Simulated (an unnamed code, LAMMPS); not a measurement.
# A vacancy of P at several sites of glassy 62P2O5-33BaO-4SnO2 (mol %) (124 atoms), part 2 of 3

At which site of glassy 62P2O5-33BaO-4SnO2 (mol %) (124 atoms) does a vacancy of P cost least, and what about the site decides it?

unnamed code; Kohn-Sham DFT, revPBE, PAW (set soft_2), plane waves.

The cell: 30 P, 8 Ba, 1 Sn and 85 O. The quench rate of 50 K/ps far exceeds what a furnace or splat quench reaches. The network of bonds at the start is that of the classical potential that made the cell. The Brillouin zone is sampled at Γ only, in a cell whose shortest periodic width is 12 Å. The levels lack spin–orbit coupling.

So far. Step 2 (Single point at the start): The r.m.s. force at the start is 1.5 eV/Å.

**3. Relaxation**

With the cell held, the atoms are moved downhill towards a nearby minimum.

Contents of input.yaml:

```yaml
crystal:
  lattice:
    - [12.31526, 0.0, 0.0]
    - [0.0, 12.31526, 0.0]
    - [0.0, 0.0, 12.31526]
  atoms:
    [... the 124 atom lines of step 2 ...]
kpoints:
  mp_grid: { grid: [1, 1, 1] }
hamiltonian:
  xc: revpbe
scf:
  occupations: { method: fixed }
output:
  forces: true
relax:
  f_tol: 0.05
  max_steps: 120
```

On the command line:

```console
> dft run input.yaml --threads 4 --pin off --max-ram 8192MiB --backend cpu --events-out ev --progress --plain --runs-dir out
```

Numbers of over 12 decimals in the logs are rounded to 6 here.

What it wrote:

```text
[...]
Crystal: 124 atoms, lattice volume = 1867.802 Å³
Basis set: ecut = 420 eV, 36377 PW (Γ), exchange–correlation on 180×180×180 points (8 copies of the dense FFT grid, shifted against one another)
Bands: 501, of which v1, the nominal top of the filled ones, is band 377 counted from 1 (376 counted from 0)
Symmetry: 1 space group operations
[...]
k-points: 1
[...]
SCF iter   1: F=—  HF=-124803.635589 eV  |F-HF|=—  |Δ(HF+E_count)|=         —  Δρ=6.47e-3  dr2=1.12e0  ethr=1.77e-3  ⟨swp⟩=7.0  Hψ=1835  notcnv=0  defer=122
[...]
SCF iter   7: F=-124803.363960 eV  HF=-124803.363961 eV  |F-HF|=4.02e-7  |Δ(HF+E_count)|=   8.20e-5  Δρ=4.63e-5  dr2=3.43e-5  ethr=8.29e-9  ⟨swp⟩=4.0  Hψ=1936  notcnv=0
SCF 1 converged in 7 iterations: F = -124803.363960 eV  dr2 = 3.43e-5
[...]
relax step   1: F+E_penalty+E_count = -124803.36396030 eV  Δ(F+E_penalty+E_count) = +0.000e0 eV  max|allowed force component| = 4.969e0 eV/Å  Δτ_max = 0.0000 Å  (7 SCF iters, dr2 threshold 6.25e-5 eV, accepted)
[... from here on, the SCF cycles and remarks between the steps are left out ...]
relax step   2: F+E_penalty+E_count = -124808.72353879 eV  Δ(F+E_penalty+E_count) = -5.360e0 eV  max|allowed force component| = 3.625e0 eV/Å  Δτ_max = 0.1977 Å  (7 SCF iters, dr2 threshold 1.00e-4 eV, accepted)
relax step   3: F+E_penalty+E_count = -124814.02166254 eV  Δ(F+E_penalty+E_count) = -5.298e0 eV  max|allowed force component| = 1.483e0 eV/Å  Δτ_max = 0.1949 Å  (8 SCF iters, dr2 threshold 1.00e-4 eV, accepted)
relax step   4: F+E_penalty+E_count = -124815.37556361 eV  Δ(F+E_penalty+E_count) = -1.354e0 eV  max|allowed force component| = 1.088e0 eV/Å  Δτ_max = 0.1949 Å  (6 SCF iters, dr2 threshold 1.00e-4 eV, accepted)
relax step   5: F+E_penalty+E_count = -124817.00484217 eV  Δ(F+E_penalty+E_count) = -1.629e0 eV  max|allowed force component| = 8.444e-1 eV/Å  Δτ_max = 0.1950 Å  (8 SCF iters, dr2 threshold 1.00e-4 eV, accepted)
relax step   6: F+E_penalty+E_count = -124817.80371161 eV  Δ(F+E_penalty+E_count) = -7.989e-1 eV  max|allowed force component| = 6.737e-1 eV/Å  Δτ_max = 0.1927 Å  (8 SCF iters, dr2 threshold 1.00e-4 eV, accepted)
relax step   7: F+E_penalty+E_count = -124818.47303042 eV  Δ(F+E_penalty+E_count) = -6.693e-1 eV  max|allowed force component| = 6.280e-1 eV/Å  Δτ_max = 0.1951 Å  (8 SCF iters, dr2 threshold 1.00e-4 eV, accepted)
relax step   8: F+E_penalty+E_count = -124819.01714331 eV  Δ(F+E_penalty+E_count) = -5.441e-1 eV  max|allowed force component| = 6.911e-1 eV/Å  Δτ_max = 0.1949 Å  (8 SCF iters, dr2 threshold 1.00e-4 eV, accepted)
relax step   9: F+E_penalty+E_count = -124819.37550493 eV  Δ(F+E_penalty+E_count) = -3.584e-1 eV  max|allowed force component| = 6.066e-1 eV/Å  Δτ_max = 0.2000 Å  (6 SCF iters, dr2 threshold 1.00e-4 eV, accepted)
relax step  10: F+E_penalty+E_count = -124819.73727517 eV  Δ(F+E_penalty+E_count) = -3.618e-1 eV  max|allowed force component| = 5.588e-1 eV/Å  Δτ_max = 0.1962 Å  (7 SCF iters, dr2 threshold 1.00e-4 eV, accepted)
relax step  11: F+E_penalty+E_count = -124819.99942283 eV  Δ(F+E_penalty+E_count) = -2.621e-1 eV  max|allowed force component| = 3.314e-1 eV/Å  Δτ_max = 0.2000 Å  (6 SCF iters, dr2 threshold 1.00e-4 eV, accepted)
relax step  12: F+E_penalty+E_count = -124820.10670690 eV  Δ(F+E_penalty+E_count) = -1.073e-1 eV  max|allowed force component| = 3.239e-1 eV/Å  Δτ_max = 0.1597 Å  (7 SCF iters, dr2 threshold 3.86e-5 eV, accepted)
relax step  13: F+E_penalty+E_count = -124820.21972993 eV  Δ(F+E_penalty+E_count) = -1.130e-1 eV  max|allowed force component| = 4.400e-1 eV/Å  Δτ_max = 0.1600 Å  (7 SCF iters, dr2 threshold 3.69e-5 eV, accepted)
relax step  14: F+E_penalty+E_count = -124820.38601526 eV  Δ(F+E_penalty+E_count) = -1.663e-1 eV  max|allowed force component| = 4.733e-1 eV/Å  Δτ_max = 0.1956 Å  (6 SCF iters, dr2 threshold 1.00e-4 eV, accepted)
relax step  15: F+E_penalty+E_count = -124820.56781025 eV  Δ(F+E_penalty+E_count) = -1.818e-1 eV  max|allowed force component| = 4.900e-1 eV/Å  Δτ_max = 0.1955 Å  (6 SCF iters, dr2 threshold 1.00e-4 eV, accepted)
relax step  16: F+E_penalty+E_count = -124820.70559742 eV  Δ(F+E_penalty+E_count) = -1.378e-1 eV  max|allowed force component| = 5.204e-1 eV/Å  Δτ_max = 0.1951 Å  (6 SCF iters, dr2 threshold 1.00e-4 eV, accepted)
relax step  17: F+E_penalty+E_count = -124820.77946801 eV  Δ(F+E_penalty+E_count) = -7.387e-2 eV  max|allowed force component| = 6.713e-1 eV/Å  Δτ_max = 0.1947 Å  (6 SCF iters, dr2 threshold 1.00e-4 eV, accepted)
relax step  18: F+E_penalty+E_count = -124820.83389800 eV  Δ(F+E_penalty+E_count) = -5.443e-2 eV  max|allowed force component| = 3.387e-1 eV/Å  Δτ_max = 0.1019 Å  (6 SCF iters, dr2 threshold 1.00e-4 eV, accepted)
relax step  19: F+E_penalty+E_count = -124820.88085449 eV  Δ(F+E_penalty+E_count) = -4.696e-2 eV  max|allowed force component| = 3.961e-1 eV/Å  Δτ_max = 0.1330 Å  (6 SCF iters, dr2 threshold 2.92e-5 eV, accepted)
relax step  20: F+E_penalty+E_count = -124820.93701573 eV  Δ(F+E_penalty+E_count) = -5.616e-2 eV  max|allowed force component| = 4.029e-1 eV/Å  Δτ_max = 0.2000 Å  (7 SCF iters, dr2 threshold 3.99e-5 eV, accepted)
relax step  21: F+E_penalty+E_count = -124820.97720662 eV  Δ(F+E_penalty+E_count) = -4.019e-2 eV  max|allowed force component| = 4.836e-1 eV/Å  Δτ_max = 0.1512 Å  (6 SCF iters, dr2 threshold 1.00e-4 eV, accepted)
relax step  22: F+E_penalty+E_count = -124821.02928040 eV  Δ(F+E_penalty+E_count) = -5.207e-2 eV  max|allowed force component| = 5.555e-1 eV/Å  Δτ_max = 0.1952 Å  (6 SCF iters, dr2 threshold 1.00e-4 eV, accepted)
relax step  23: F+E_penalty+E_count = -124821.09618993 eV  Δ(F+E_penalty+E_count) = -6.691e-2 eV  max|allowed force component| = 7.220e-1 eV/Å  Δτ_max = 0.1907 Å  (6 SCF iters, dr2 threshold 1.00e-4 eV, accepted)
relax step  24: F+E_penalty+E_count = -124821.18494300 eV  Δ(F+E_penalty+E_count) = -8.875e-2 eV  max|allowed force component| = 7.764e-1 eV/Å  Δτ_max = 0.1902 Å  (6 SCF iters, dr2 threshold 1.00e-4 eV, accepted)
[...]
relax step  32: F+E_penalty+E_count = -124821.52768801 eV  Δ(F+E_penalty+E_count) = -9.191e-3 eV  max|allowed force component| = 1.420e-1 eV/Å  Δτ_max = 0.0823 Å  (9 SCF iters, accepted)
[...]
relax step  40: F+E_penalty+E_count = -124821.58086678 eV  Δ(F+E_penalty+E_count) = -1.045e-2 eV  max|allowed force component| = 2.273e-1 eV/Å  Δτ_max = 0.1140 Å  (7 SCF iters, dr2 threshold 1.54e-5 eV, accepted)
relax step  41: F+E_penalty+E_count = -124821.59419097 eV  Δ(F+E_penalty+E_count) = -1.332e-2 eV  max|allowed force component| = 2.951e-1 eV/Å  Δτ_max = 0.0604 Å  (6 SCF iters, dr2 threshold 4.97e-5 eV, accepted)
relax step  42: F+E_penalty+E_count = -124821.62374109 eV  Δ(F+E_penalty+E_count) = -2.955e-2 eV  max|allowed force component| = 3.559e-1 eV/Å  Δτ_max = 0.0752 Å  (6 SCF iters, dr2 threshold 8.71e-5 eV, accepted)
relax step  43: F+E_penalty+E_count = -124821.68953570 eV  Δ(F+E_penalty+E_count) = -6.579e-2 eV  max|allowed force component| = 4.720e-1 eV/Å  Δτ_max = 0.1938 Å  (6 SCF iters, dr2 threshold 1.00e-4 eV, accepted)
relax step  44: F+E_penalty+E_count = -124821.74091767 eV  Δ(F+E_penalty+E_count) = -5.138e-2 eV  max|allowed force component| = 4.338e-1 eV/Å  Δτ_max = 0.1930 Å  (6 SCF iters, dr2 threshold 1.00e-4 eV, accepted)
relax step  45: F+E_penalty+E_count = -124821.77145102 eV  Δ(F+E_penalty+E_count) = -3.053e-2 eV  max|allowed force component| = 3.653e-1 eV/Å  Δτ_max = 0.2000 Å  (6 SCF iters, dr2 threshold 1.00e-4 eV, accepted)
relax step  46: F+E_penalty+E_count = -124821.82343450 eV  Δ(F+E_penalty+E_count) = -5.198e-2 eV  max|allowed force component| = 1.641e-1 eV/Å  Δτ_max = 0.0947 Å  (6 SCF iters, dr2 threshold 9.46e-5 eV, accepted)
relax step  47: F+E_penalty+E_count = -124821.79931244 eV  Δ(F+E_penalty+E_count) = +2.412e-2 eV  max|allowed force component| = 1.862e-1 eV/Å  Δτ_max = 0.1045 Å  (8 SCF iters, dr2 threshold 5.43e-6 eV, rejected (line search))
relax step  48: F+E_penalty+E_count = -124821.84324808 eV  Δ(F+E_penalty+E_count) = -1.981e-2 eV  max|allowed force component| = 9.542e-2 eV/Å  Δτ_max = 0.0501 Å  (9 SCF iters, accepted)
relax step  49: F+E_penalty+E_count = -124821.84810758 eV  Δ(F+E_penalty+E_count) = -4.859e-3 eV  max|allowed force component| = 1.102e-1 eV/Å  Δτ_max = 0.0364 Å  (9 SCF iters, accepted)
relax step  50: F+E_penalty+E_count = -124821.85092293 eV  Δ(F+E_penalty+E_count) = -2.815e-3 eV  max|allowed force component| = 5.442e-2 eV/Å  Δτ_max = 0.0179 Å  (6 SCF iters, dr2 threshold 4.11e-6 eV, accepted)
relax step  51: F+E_penalty+E_count = -124821.75835664 eV  Δ(F+E_penalty+E_count) = +9.257e-2 eV  max|allowed force component| = 4.468e-1 eV/Å  Δτ_max = 0.1141 Å  (10 SCF iters, rejected (line search))
relax step  52: F+E_penalty+E_count = -124821.85594955 eV  Δ(F+E_penalty+E_count) = -5.027e-3 eV  max|allowed force component| = 4.615e-2 eV/Å  Δτ_max = 0.0464 Å  (9 SCF iters, accepted)
SCF converged after 9 iterations
Free energy (F): -124821.855950 eV
[...]
Internal energy: -124821.855950 eV  (E = F + TS)
E sigma→0 (E₀):  -124821.855950 eV
Fermi energy:    3.951968 eV
[...]
Σ components = -124821.855950   (vs F -124821.855950, Δ=0.00e0)
--- Forces (eV/Å), atoms counted from 1 ---
  atom   1  P      0.00282940     0.00166423    -0.00970152
  atom   2  P      0.00206906     0.00841551     0.01742574
  atom   3  P     -0.00979714     0.01310463     0.00209796
  atom   4  P      0.00588524    -0.01146082    -0.00994826
[...]
atom 124  O     -0.00048962    -0.00082108     0.01009256
  max |Σ_I F_I| component: 9.09e-5 eV/Å
--- Relaxed structure (52 steps of the walk, 50 accepted, 0 SCFs on fresh bases) ---
  F+E_penalty+E_count = -124821.85594955 eV   max|allowed force component| = 4.615e-2 eV/Å
  atoms:
    - { symbol: P, position: [0.188349, 0.070272, 0.622524] }
    - { symbol: P, position: [0.049475, 0.983890, 0.150280] }
    - { symbol: P, position: [0.833642, 0.095801, 0.098982] }
    - { symbol: P, position: [0.108371, 0.265038, 0.859290] }
[...]
- { symbol: O, position: [0.308010, 0.050890, 0.557364] }
```

The job ended after 16 min (4 threads of Arm Neoverse V2, shared host; peak memory 2.6 GiB).

The relaxation converged after 52 steps, 18.5 eV below its start, with a largest force component of 0.046 eV/Å.

**4. Single point at the relaxed geometry**

One more single point at the end of the walk gives the fuller output and checks the residual forces.

Contents of input.yaml:

```yaml
crystal:
  lattice:
    - [12.31526, 0.0, 0.0]
    - [0.0, 12.31526, 0.0]
    - [0.0, 0.0, 12.31526]
  atoms:
    - { symbol: P, position: [0.18835, 0.07027, 0.62252] }
    - { symbol: P, position: [0.04948, 0.98389, 0.15028] }
    - { symbol: P, position: [0.83364, 0.0958, 0.09898] }
    - { symbol: P, position: [0.10837, 0.26504, 0.85929] }
    - { symbol: P, position: [0.4872, 0.6078, 0.65042] }
    - { symbol: P, position: [0.46482, 0.53888, 0.98071] }
    [... 112 atom lines left out ...]
    - { symbol: O, position: [0.16272, 0.20551, 0.18239] }
    - { symbol: O, position: [0.43977, 0.73719, 0.19112] }
    - { symbol: O, position: [0.17972, 0.32686, 0.35488] }
    - { symbol: O, position: [0.32844, 0.11593, 0.03142] }
    - { symbol: O, position: [0.52806, 0.72183, 0.60336] }
    - { symbol: O, position: [0.30801, 0.05089, 0.55736] }
kpoints:
  mp_grid: { grid: [1, 1, 1] }
hamiltonian:
  xc: revpbe
scf:
  occupations: { method: fixed }
output:
  forces: true
  stress: true
  populations: true
  dos:
    method: { smearing: { sigma: 0.1 } }
    de: 0.1
    projected: { site_lists: { Ba: [Ba], O: [O], P: [P], Sn: [Sn] } }
  eigenvalues: true
  write_density: true
  write_potential: true
  volumetric_format: npy
```

What it wrote:

```text
[...]
Crystal: 124 atoms, lattice volume = 1867.802 Å³
Basis set: ecut = 420 eV, 36377 PW (Γ), exchange–correlation on 180×180×180 points (8 copies of the dense FFT grid, shifted against one another)
Bands: 501, of which v1, the nominal top of the filled ones, is band 377 counted from 1 (376 counted from 0)
Symmetry: 1 space group operations
[...]
k-points: 1
[...]
SCF iter   1: F=—  HF=-124821.868326 eV  |F-HF|=—  |Δ(HF+E_count)|=         —  Δρ=4.19e-3  dr2=3.43e-1  ethr=1.77e-3  ⟨swp⟩=6.0  Hψ=2145  notcnv=0  defer=122
[...]
SCF iter  10: F=-124821.855938 eV  HF=-124821.855938 eV  |F-HF|=6.30e-9  |Δ(HF+E_count)|=   1.51e-8  Δρ=1.40e-6  dr2=3.36e-8  ethr=1.33e-11  ⟨swp⟩=35.0  Hψ=7112  notcnv=0
SCF 1 converged in 10 iterations: F = -124821.855938 eV  dr2 = 3.36e-8
[...]
WARN: The input density's exchange-correlation potential varies sharply where the density is thin. Do not read a vacuum level from v_tot or v_xc, or from such a field of the output density. On a cell that repeats whose density bears no net charge and no dipole along the vacuum's axis use v_es (v_loc + v_h of the components); [...]
SCF converged after 10 iterations
Free energy (F): -124821.855938 eV
[...]
Internal energy: -124821.855938 eV  (E = F + TS)
E sigma→0 (E₀):  -124821.855938 eV
Fermi energy:    3.952017 eV
[...]
--- Forces (eV/Å), atoms counted from 1 ---
  atom   1  P      0.00254758     0.00156591    -0.00744173
  atom   2  P     -0.00168950     0.01061684     0.01410439
  atom   3  P     -0.00728455     0.01669593     0.00391312
  atom   4  P      0.00915631    -0.01164560    -0.00611983
  atom   5  P      0.01408503    -0.00168573     0.00096168
  atom   6  P     -0.00139640    -0.00506141    -0.00272525
  atom   7  P     -0.02258095    -0.02586951    -0.01021004
  atom   8  P     -0.00049065    -0.04413392    -0.00695240
  atom   9  P     -0.00424373    -0.00305081    -0.04229430
  atom  10  P     -0.00512658     0.00572795     0.00583065
  atom  11  P      0.01756373    -0.00419154    -0.02623336
  atom  12  P     -0.00355890     0.00721196    -0.02566757
  atom  13  P      0.02848720     0.02301776    -0.02700703
  atom  14  P      0.01416366     0.02317625    -0.00566397
[...]
atom 123  O     -0.00440264    -0.00387176     0.00099138
  atom 124  O     -0.00083802    -0.00083645     0.01014779
  max |Σ_I F_I| component: 7.86e-5 eV/Å
--- Stress (GPa, compression-positive) ---
       -0.351503      -0.483790       0.114895
       -0.483788       1.885920       0.212271
        0.114894       0.212268       2.081917
  P = ⅓ Tr σ = 1.2054 GPa (12.054 kbar)
--- Band table (eV) ---
[...]
--- Löwdin populations: 124 sites ---
  site symbol       q [e]
     0      P      2.8838
     1      P      2.8074
     2      P      2.9149
[...]
123      O      6.7066
  spilling = 0.017147 (of n_electrons = 754.000000)
```

The job ended after 47 s (4 threads; peak memory 2.8 GiB; 3 min of CPU time).

The program notes that the exchange-correlation potential is rough where the density is thin.

Numbers from this run:

```yaml
free_energy: -124821.8559 eV
free_energy_per_atom: -1006.6279 eV/atom
scf_cycles: 10
pressure: 1.205 GPa
r_m_s_force_component: 0.01027 eV/Å
longest_force: 0.04921 eV/Å
fermi_energy: 3.952 eV
spacing_of_highest_filled_and_lowest_empty_level: 2.372 eV
spilling_of_the_projection: 0.01715
```

(Continued in part 3 of 3.)

[Logs are printed without paths, hosts, clocks, repeated set-up lines and the standing remarks that a program may print on its own settings, such as how far it seeks lower states.]

[Hosts, paths, dates, database ids (printed as entryN), source tags and the programs' standing remarks are cut or masked in the printed files.]
